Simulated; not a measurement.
# The stack of 2H-WSSe under 1T-HfO2, shifted by two thirds of the diagonal under a gate, part 2 of 3

How does the stack of 2H-WSSe under 1T-HfO2, shifted by two thirds of the diagonal take up charge from its gate?

Plane-wave DFT, PBEsol-D3(BJ), built-in PAW.

So far. Step 2 (Relaxation): The lattice constant a goes from 3.245 to 3.195 Å.

## Step 3: Gated layer, added electrons 0, start network

The slab is cut off from its images along the normal. A charged sheet stands for each gate, the layer takes the opposite charge, and a barrier ahead of the sheet keeps electrons from leaking to it. The uncharged case sets the zero; a dense mesh is needed because few carriers fill a small part of the zone.

The cell differs from the one that the last finished run ended in (c 49.173 → 47.469 Å).

input.yaml

```yaml
crystal:
  lattice:
    - [3.1954975007, 0.0, 0.0]
    - [-1.5977487504, 2.7673820133, 0.0]
    - [0.0, 0.0, 47.4687361948]
  atoms:
    - { symbol: Se, position: [0.3333333333, 0.6666666667, 0.411850021] }
    - { symbol: W, position: [0.0, 0.0, 0.4478119265] }
    - { symbol: S, position: [0.3333333333, 0.6666666667, 0.4800928078] }
    - { symbol: O, position: [0.3333333333, 0.6666666667, 0.5471303398] }
    - { symbol: Hf, position: [0.6666666667, 0.3333333333, 0.5675903947] }
    - { symbol: O, position: [0.0, 0.0, 0.588149979] }
  periodic: [true, true, false]
  symmetry: { detect: true }
kpoints:
  mp_grid: { grid: [54, 54, 1] }
  band_path:
    path: [[0, 0, 0], [0.5, 0, 0], [0.33333333, 0.33333333, 0], [0, 0, 0]]
    npoints: 16
hamiltonian:
  xc: pbesol
  dispersion: d3bj
scf:
  occupations: { method: fermi_dirac, width: 0.02585 }
  convergence: { dr2_threshold: 1.0e-10 }
output:
  forces: true
  eigenvalues: true
  dos: { projected: true, e_range: [-3, 3], de: 0.01 }
  write_potential: true
  write_density: true
  volumetric_format: npy
  elf: true
external_charges:
  - { charge: 0, barrier: 10, axis: 3, height: 30.419, sigma: 0.25 }
```

On the command line:

```
dft run input.yaml --threads 4 --pin off --max-ram 12288MiB --backend cpu --events-out ev --progress --plain --runs-dir out
```

Numbers of over 12 decimals in the logs are rounded to 6 here.

The log of the run:

```text
[...]
Crystal: 6 atoms, lattice volume = 419.774 Å³
Basis set: ecut = 420 eV, 8307 PW (Γ), exchange–correlation on 48×48×640 points (8 copies of the dense FFT grid, shifted against one another)
Bands: 45, of which v1, the nominal top of the filled ones, is band 37 counted from 1 (36 counted from 0)
Symmetry: 6 space group operations
[...]
k-points: 271 of 2916 (time reversal used)
[...]
SCF iter   1: F=—  HF=-33293.696088 eV  |F-HF|=—  |Δ(HF+E_count)|=         —  Δρ=6.63e-3  dr2=5.15e-1  ethr=1.77e-3  ⟨swp⟩=17.3  Hψ=91333  notcnv=0  defer=87
[...]
SCF iter  15: F=-33293.635629 eV  HF=-33293.635629 eV  |F-HF|=2.04e-10  |Δ(HF+E_count)|=  3.13e-10  Δρ=8.04e-8  dr2=3.72e-11  ethr=1.00e-12  ⟨swp⟩=28.3  Hψ=106474  notcnv=0
SCF 1 converged in 15 iterations: F = -33293.635629 eV  dr2 = 3.72e-11
  Residual-converged pass: ⟨swp⟩=1.0  Hψ=13296  notcnv=0  max |occ|·‖R‖ = 7.1e-9 eV (tolerance 1.0e-8 eV)  dr2=3.72e-11  dr2_onsite=2.03e-12  max |Δocc| = 6.3e-25
[...]
NSCF: frozen V_eff on 49 k-points
[...]
SCF converged after 15 iterations
Free energy (F): -33293.635629 eV
[...]
Internal energy: -33293.635629 eV  (E = F + TS)
E sigma→0 (E₀):  -33293.635629 eV
Fermi energy:    -4.463333 eV
[...]
--- Forces (eV/Å), atoms and charges each counted from 1 ---
  atom   1  Se    -0.00000000     0.00000000     0.00250703
  atom   2  W      0.00000000    -0.00000000    -0.00056268
  atom   3  S      0.00000000     0.00000000    -0.00220863
  atom   4  O     -0.00000000    -0.00000000     0.00225998
  atom   5  Hf    -0.00000000    -0.00000000    -0.01241200
  atom   6  O      0.00000000     0.00000000    -0.01460509
  external charge   1     0.00000000     0.00000000     0.02502036
  max |Σ_I F_I| component, the external charges' with the atoms': 1.04e-6 eV/Å
--- Band table (eV; the first three rows and the last of 271) ---
  k-point 0: bands = [... 33 lower, -7.5669, -6.5600, -6.5600, -5.4500, -2.4651, -2.4651, -2.2825, -2.2825, ... 4 higher]
  k-point 1: bands = [... 33 lower, -7.5722, -6.5688, -6.5607, -5.4510, -2.4651, -2.4559, -2.2931, -2.2735, ... 4 higher]
  k-point 2: bands = [... 33 lower, -7.5899, -6.5947, -6.5629, -5.4546, -2.4660, -2.4286, -2.3226, -2.2488, ... 4 higher]
  k-point 270: bands = [... 33 lower, -8.7025, -8.3447, -7.6575, -5.3572, -3.4838, -2.5832, -2.1988, -1.4289, ... 4 higher]
```

The job ended after 5.4 min (4 threads of Intel Xeon Platinum 8259CL at 2.50GHz (Skylake/Cascade Lake), shared host; peak memory 3.4 GiB; 21 min of CPU time).

This step gave:

- gap on the k-mesh: 1.824 eV
- gap along the path: 1.824 eV
- smallest direct gap along the path: 1.873 eV
- gap, the smaller of path and mesh: 1.824 eV
- potential beyond the upper barrier and gate, less the barrier, from the Fermi level: 4.717 eV

Running mean over a fixed 2.5 Å (it still follows the layers) of the planar mean; beyond a gate it holds the 10 eV model barrier. Table of electron's electrostatic potential energy less the Fermi level by z:

z (Å), electron's electrostatic potential energy less the Fermi level (eV) and a bar from the least value:
```
        4        4.2 ##################
        5        4.2 ##################
        6        4.2 ##################
        7        4.2 ##################
        8        4.2 ##################
        9        4.2 ##################
       10        4.2 ##################
       11        4.2 ##################
       12        4.2 ##################
       13        4.2 ##################
       14        4.2 ##################
       15        4.2 ##################
       16        4.2 ##################
       17        4.1 ##################
       18        1.8 ###############
       19       -2.3 ###########
       20       -8.3 ####
       21      -11.3 #
       22      -11.5 
       23       -4.6 ########
       24        0.6 ##############
       25        0.1 ##############
       26       -7.1 #####
       27      -11.9 
       28       -6.2 ######
       29        1.4 ###############
       30        7.9 ######################
       31       12.0 ###########################
       32       14.7 ##############################
       33       14.7 ##############################
       34       14.7 ##############################
       35       14.7 ##############################
       36       14.7 ##############################
       37       14.7 ##############################
       38       14.7 ##############################
       39       14.7 ##############################
       40       14.7 ##############################
       41       14.7 ##############################
       42       14.7 ##############################
       43       14.7 ##############################
```

The density of states has structure finer than the step of the table below, so its rows give means over 0.2 eV, whole bins alone (the curve runs from -3 to 2.92 eV). Peaks (eV: height): -2.10: 7.16, -1.59: 6.59, 1.75: 11.3, 1.89: 12.4, 2.02: 9.72, 2.25: 6.68, 2.35: 6.09.

The density of states by energy, zero at the Fermi level of the run, which the smearing sets inside the gap; means over each step:

| energy (eV) | density of states (states/eV a cell) |
| --- | --- |
| -2.8 | 3.46 |
| -2.6 | 3.14 |
| -2.4 | 2.64 |
| -2.2 | 2.58 |
| -2.0 | 1.22 |
| -1.8 | 1.43 |
| -1.6 | 3.46 |
| -1.4 | 2.32 |
| -1.2 | 1.52 |
| -1.0 | 0.986 |
| -0.8 | 0.00955 |
| -0.6 | 0 |
| -0.4 | 0 |
| -0.2 | 0 |
| 0.0 | 0 |
| 0.2 | 0 |
| 0.4 | 0 |
| 0.6 | 0 |
| 0.8 | 0 |
| 1.0 | 1.53 |
| 1.2 | 2.74 |
| 1.4 | 2.39 |
| 1.6 | 2.44 |
| 1.8 | 7.78 |
| 2.0 | 8.21 |
| 2.2 | 5.59 |
| 2.4 | 4.80 |
| 2.6 | 3.35 |
| 2.8 | 3.91 |

Projected DOS per atom over height of the atomic layer and energy from the Fermi level. Layers: Se W S O Hf O from below.

Ten even steps from '0' (0.00 states/eV) to '9' (3.32 states/eV), each cell a mean:
```
131040
141030
172030
182090
161040
140000
140000
010000
000000
000000
000000
000000
000000
000000
010000
031000
152000
021000
211000
321000
322000
423000
```
Columns: height of the atomic layer (Å) from 19.6 to 27.9 (not evenly spaced); rows upwards: energy from the Fermi level (eV) from -2.98 to 2.92.

The electronic bands at the labelled points (eV, zero at the Fermi level of the run, which the smearing sets inside the gap):

| point | band 34 | band 35 | band 36 | band 37 | band 38 | band 39 | band 40 | band 41 |
| --- | --- | --- | --- | --- | --- | --- | --- | --- |
| Γ | -3.10 | -2.10 | -2.10 | -0.99 | 2.00 | 2.00 | 2.18 | 2.18 |
| halfway | -3.34 | -2.59 | -2.43 | -1.73 | 1.19 | 1.74 | 1.82 | 2.32 |
| M | -3.69 | -3.03 | -1.81 | -1.80 | 1.61 | 1.95 | 2.21 | 3.00 |
| halfway | -3.76 | -3.57 | -3.01 | -1.25 | 1.61 | 1.91 | 2.54 | 2.80 |
| K | -4.24 | -3.88 | -3.19 | -0.89 | 0.98 | 1.88 | 2.26 | 3.03 |
| halfway | -3.24 | -2.95 | -2.28 | -1.58 | 0.93 | 1.81 | 2.08 | 2.39 |
| Γ | -3.10 | -2.10 | -2.10 | -0.99 | 2.00 | 2.00 | 2.18 | 2.18 |

ELF in the ca plane at fractional y = 0.667, with atoms of Se and S and O within 0.2 Å of it. It is the smooth field of the valence electrons, not physical close to the nuclei.

Values, 5 rows by 16 columns, each cell a mean:
```
0.00 0.03 0.16 0.30 0.24 0.24 0.26 0.09 0.02 0.08 0.21 0.38 0.44 0.04 0.00 0.00
0.01 0.17 0.52 0.60 0.30 0.31 0.62 0.41 0.08 0.40 0.20 0.28 0.30 0.03 0.00 0.00
0.07 0.57 0.83 0.56 0.44 0.50 0.58 0.81 0.25 0.75 0.52 0.09 0.05 0.00 0.00 0.00
0.09 0.64 0.83 0.42 0.44 0.51 0.39 0.84 0.29 0.69 0.61 0.08 0.02 0.00 0.00 0.00
0.02 0.33 0.73 0.71 0.37 0.40 0.76 0.62 0.15 0.63 0.25 0.21 0.20 0.01 0.00 0.00
```
Columns run along c (16.0 Å, from fractional 0.35 to 0.68 of the cell), rows up along a (3.2 Å). Atoms in or near the plane, at fractional coordinates: Se at (0.41, 0.33), S at (0.48, 0.33), O at (0.55, 0.33).

Valence density in the ca plane at fractional y = 0.667, with atoms of Se and S and O within 0.2 Å of it. It is the smooth field of the valence electrons, not physical close to the nuclei.

Ten steps, logarithmic in the rise over the least value, from '0' (0 e/Å³) to '9' (27 e/Å³), each cell a mean:
```
00000000000000011112321110000000011232211000
00000000000000011112321110000000012332211000
00000000000001122212222221100000112221110000
00000000000012354321112333210001343211000000
00000000000013798421123323310013665310000000
00000000000013798421123323320013665310000000
00000000000012465321112333210002443210000000
00000000000001222212222222100000122211110000
```
Columns run along c (16.0 Å, from fractional 0.30 to 0.63 of the cell), rows up along a (3.2 Å). Atoms in or near the plane, at fractional coordinates: Se at (0.41, 0.33), S at (0.48, 0.33), O at (0.55, 0.33).

Electrostatic potential energy in the ca plane at fractional y = 0.667, with atoms of Se and S and O within 0.2 Å of it. With pseudopotentials it is smooth inside the atoms' cores, unlike the true potential.

Values in eV, 5 rows by 16 columns, each cell a mean:
```
  0   0   0   0  -1  -4  -9 -22  -7  -2   0  -2 -15 -18  -4   0
  0   0   0   0  -2 -11 -10 -15 -10  -6   0  -2 -12 -14  -3   0
  0   0   0   0  -7 -20 -17  -7 -30 -26  -1 -13 -25  -6  -2   0
  0   0   0   0  -8 -17 -18  -6 -33 -29  -1 -18 -31  -5  -2   0
  0   0   0   0  -3 -18 -12 -11 -16 -12   0  -3 -12 -10  -2   0
```
Columns run along c (16.0 Å, from fractional 0.30 to 0.63 of the cell; values clipped at the 3rd and 97th percentile), rows up along a (3.2 Å). Atoms in or near the plane, at fractional coordinates: Se at (0.41, 0.33), S at (0.48, 0.33), O at (0.55, 0.33).

The gap, the smaller of path and mesh, is 1.824 eV.

## Step 4: Gated layer, added electrons 1×10¹³ per cm², start atoms

input.yaml, the sections that differ from step 3:

```yaml
total_charge: -0.008843
kpoints:
  mp_grid: { grid: [54, 54, 1] }
output:
  forces: true
  eigenvalues: true
  write_potential: true
  write_density: true
  volumetric_format: npy
external_charges:
  - { charge: 0, barrier: 10, axis: 3, height: 30.419, sigma: 0.25 }
  - { charge: 0.008843, axis: 3, height: 31.919, sigma: 0.33 }
# crystal, hamiltonian, scf: as in step 3
```

The log of the run:

```text
[...]
Crystal: 6 atoms, lattice volume = 419.774 Å³
Basis set: ecut = 420 eV, 8307 PW (Γ), exchange–correlation on 48×48×640 points (8 copies of the dense FFT grid, shifted against one another)
Bands: 45, of which v1, the nominal top of the filled ones, is band 37 counted from 1 (36 counted from 0)
Symmetry: 6 space group operations
[...]
k-points: 271 of 2916 (time reversal used)
[...]
SCF iter   1: F=—  HF=-33297.639213 eV  |F-HF|=—  |Δ(HF+E_count)|=         —  Δρ=5.43e-2  dr2=1.41e1  ethr=3.10e-3  ⟨swp⟩=19.1  Hψ=92894  notcnv=0
[...]
SCF iter  19: F=-33293.665723 eV  HF=-33293.665723 eV  |F-HF|=1.72e-9  |Δ(HF+E_count)|=   5.28e-9  Δρ=1.05e-7  dr2=4.93e-11  ethr=1.00e-12  ⟨swp⟩=32.0  Hψ=128628  notcnv=0
SCF 1 converged in 19 iterations: F = -33293.665723 eV  dr2 = 4.93e-11
[...]
SCF converged after 19 iterations
Free energy (F): -33293.665723 eV
[...]
Internal energy: -33293.664912 eV  (E = F + TS)
E sigma→0 (E₀):  -33293.665317 eV
Entropy (-TS):   -0.000811 eV (-0.135 meV/atom)
Fermi energy:    -3.114615 eV
[...]
--- Forces (eV/Å), atoms and charges each counted from 1 ---
  atom   1  Se     0.00000000     0.00000000    -0.01489876
  atom   2  W      0.00000000    -0.00000000     0.01620009
  atom   3  S      0.00000000     0.00000000    -0.00463500
  atom   4  O      0.00000000    -0.00000000     0.08274323
  atom   5  Hf    -0.00000000     0.00000000    -0.17137271
  atom   6  O      0.00000000     0.00000000     0.06634057
  external charge   1     0.00000000     0.00000000     0.02642136
  external charge   2     0.00000000     0.00000000    -0.00079948
  max |Σ_I F_I| component, the external charges' with the atoms': 6.93e-7 eV/Å
--- Band table (eV; the first three rows and the last of 271) ---
  k-point 0: bands = [... 33 lower, -7.1384, -6.0984, -6.0984, -5.0093, -2.3015, -2.3015, -1.8282, -1.8282, ... 4 higher]
  k-point 1: bands = [... 33 lower, -7.1438, -6.1072, -6.0991, -5.0103, -2.3015, -2.2924, -1.8411, -1.8194, ... 4 higher]
  k-point 2: bands = [... 33 lower, -7.1620, -6.1329, -6.1015, -5.0137, -2.3019, -2.2651, -1.8743, -1.7952, ... 4 higher]
  k-point 270: bands = [... 33 lower, -8.2496, -8.1823, -7.2174, -4.8958, -3.0219, -2.3780, -1.7879, -1.0544, ... 4 higher]
```

Run time: 6.9 min. Hardware: 4 threads; peak memory 3.3 GiB.

Numbers from this step:

| Item | Value |
| --- | --- |
| energy at zero smearing | -33293.6653 eV |
| potential beyond the upper barrier and gate, less the barrier, from the Fermi level | 2.895 eV |

Force by atom:

| atom | x (eV/Å) | y (eV/Å) | z (eV/Å) | size |
| --- | --- | --- | --- | --- |
| Se1 | 0.000 | 0.000 | -0.015 | 0.015 |
| W2 | 0.000 | 0.000 | 0.016 | 0.016 |
| S3 | 0.000 | 0.000 | -0.005 | 0.005 |
| O4 | 0.000 | 0.000 | 0.083 | 0.083 |
| Hf5 | 0.000 | 0.000 | -0.171 | 0.171 |
| O6 | 0.000 | 0.000 | 0.066 | 0.066 |

Against the uncharged case this takes +1.82 V.

## Step 5: Gated layer, added electrons 2×10¹³ per cm², start atoms

input.yaml, as its differences from that of step 4:

```diff
@@ -14,3 +14,3 @@
   symmetry: { detect: true }
-total_charge: -0.008843
+total_charge: -0.017686
 kpoints:
@@ -31,2 +31,2 @@
   - { charge: 0, barrier: 10, axis: 3, height: 30.419, sigma: 0.25 }
-  - { charge: 0.008843, axis: 3, height: 31.919, sigma: 0.33 }
+  - { charge: 0.017686, axis: 3, height: 31.919, sigma: 0.33 }
```

The log of the run:

```text
[...]
Crystal: 6 atoms, lattice volume = 419.774 Å³
Basis set: ecut = 420 eV, 8307 PW (Γ), exchange–correlation on 48×48×640 points (8 copies of the dense FFT grid, shifted against one another)
Bands: 45, of which v1, the nominal top of the filled ones, is band 37 counted from 1 (36 counted from 0)
Symmetry: 6 space group operations
[...]
k-points: 271 of 2916 (time reversal used)
[...]
--- Band table (eV; the first three rows and the last of 271) ---
  k-point 0: bands = [... 33 lower, -6.7084, -5.6451, -5.6451, -4.5753, -2.1319, -2.1319, -1.4936, -1.3815, ... 4 higher]
  k-point 1: bands = [... 33 lower, -6.7136, -5.6538, -5.6459, -4.5763, -2.1318, -2.1227, -1.4910, -1.3845, ... 4 higher]
  k-point 2: bands = [... 33 lower, -6.7316, -5.6795, -5.6484, -4.5795, -2.1322, -2.0954, -1.4916, -1.3858, ... 4 higher]
  k-point 270: bands = [... 33 lower, -8.0130, -7.8028, -6.7812, -4.4427, -2.5683, -2.1929, -1.3592, -0.8304, ... 4 higher]
[key lines of the parts left out:]
SCF converged after 17 iterations
Free energy (F): -33293.687591 eV
Fermi energy:    -2.647458 eV
```

Wall time 6.5 min (4 threads); peak memory 3.3 GiB; 26 min of CPU time.

Against the uncharged case this takes +2.75 V.

## Step 6: Gated layer, added electrons 4×10¹³ per cm², start atoms

input.yaml, as its differences from that of step 5:

```diff
@@ -14,3 +14,3 @@
   symmetry: { detect: true }
-total_charge: -0.017686
+total_charge: -0.035373
 kpoints:
@@ -31,2 +31,2 @@
   - { charge: 0, barrier: 10, axis: 3, height: 30.419, sigma: 0.25 }
-  - { charge: 0.017686, axis: 3, height: 31.919, sigma: 0.33 }
+  - { charge: 0.035373, axis: 3, height: 31.919, sigma: 0.33 }
```

The log of the run:

```text
[...]
Crystal: 6 atoms, lattice volume = 419.774 Å³
Basis set: ecut = 420 eV, 8307 PW (Γ), exchange–correlation on 48×48×640 points (8 copies of the dense FFT grid, shifted against one another)
Bands: 45, of which v1, the nominal top of the filled ones, is band 37 counted from 1 (36 counted from 0)
Symmetry: 6 space group operations
[...]
k-points: 271 of 2916 (time reversal used)
[...]
--- Band table (eV; the first three rows and the last of 271) ---
  k-point 0: bands = [... 33 lower, -6.0485, -4.9784, -4.9784, -3.9142, -1.5563, -1.5563, -0.9716, -0.7164, ... 4 higher]
  k-point 1: bands = [... 33 lower, -6.0536, -4.9871, -4.9792, -3.9151, -1.5563, -1.5472, -0.9644, -0.7234, ... 4 higher]
  k-point 2: bands = [... 33 lower, -6.0715, -5.0128, -4.9818, -3.9183, -1.5570, -1.5199, -0.9454, -0.7413, ... 4 higher]
  k-point 270: bands = [... 33 lower, -7.4527, -7.1376, -6.1188, -3.7761, -1.9016, -1.6268, -0.6988, -0.2558, ... 4 higher]
[key lines of the parts left out:]
SCF converged after 18 iterations
Free energy (F): -33293.711836 eV
Fermi energy:    -1.979375 eV
```

The job ended after 6.5 min (4 threads; peak memory 3.3 GiB).

Against the uncharged case this takes +4.09 V.

## Step 7: Gated layer, added electrons 7×10¹³ per cm², start atoms

input.yaml, as its differences from that of step 6:

```diff
@@ -14,3 +14,3 @@
   symmetry: { detect: true }
-total_charge: -0.035373
+total_charge: -0.061902
 kpoints:
@@ -31,2 +31,2 @@
   - { charge: 0, barrier: 10, axis: 3, height: 30.419, sigma: 0.25 }
-  - { charge: 0.035373, axis: 3, height: 31.919, sigma: 0.33 }
+  - { charge: 0.061902, axis: 3, height: 31.919, sigma: 0.33 }
```

The log of the run:

```text
[...]
Crystal: 6 atoms, lattice volume = 419.774 Å³
Basis set: ecut = 420 eV, 8307 PW (Γ), exchange–correlation on 48×48×640 points (8 copies of the dense FFT grid, shifted against one another)
Bands: 45, of which v1, the nominal top of the filled ones, is band 37 counted from 1 (36 counted from 0)
Symmetry: 6 space group operations
[...]
k-points: 271 of 2916 (time reversal used)
[...]
--- Band table (eV; the first three rows and the last of 271) ---
  k-point 0: bands = [... 33 lower, -5.1193, -4.0479, -4.0479, -2.9835, -0.6382, -0.6382, -0.1589, 0.2146, ... 4 higher]
  k-point 1: bands = [... 33 lower, -5.1244, -4.0566, -4.0487, -2.9844, -0.6384, -0.6291, -0.1503, 0.2066, ... 4 higher]
  k-point 2: bands = [... 33 lower, -5.1423, -4.0823, -4.0513, -2.9876, -0.6396, -0.6018, -0.1253, 0.1845, ... 4 higher]
  k-point 270: bands = [... 33 lower, -6.5605, -6.2067, -5.1877, -2.8456, -0.9711, -0.7313, 0.2303, 0.6514, ... 4 higher]
[key lines of the parts left out:]
SCF converged after 16 iterations
Free energy (F): -33293.708577 eV
Fermi energy:    -1.050194 eV
```

The job ended after 5.8 min (4 threads; peak memory 3.3 GiB; 23 min of CPU time).

Against the uncharged case this takes +5.95 V.

[end of part 2 of 3]

[Logs are printed without paths, hosts, clocks, repeated set-up lines and the standing remarks that a program may print on its own settings, such as how far it seeks lower states.]

[Hosts, paths, dates, database ids (printed as entryN), source tags and the programs' standing remarks are cut or masked in the printed files.]

[Maps of the electrostatic potential energy from the program leave out the sawtooth potential of an applied field or a dipole correction, so their vacuum need not be flat; planar profiles and work functions include it.]
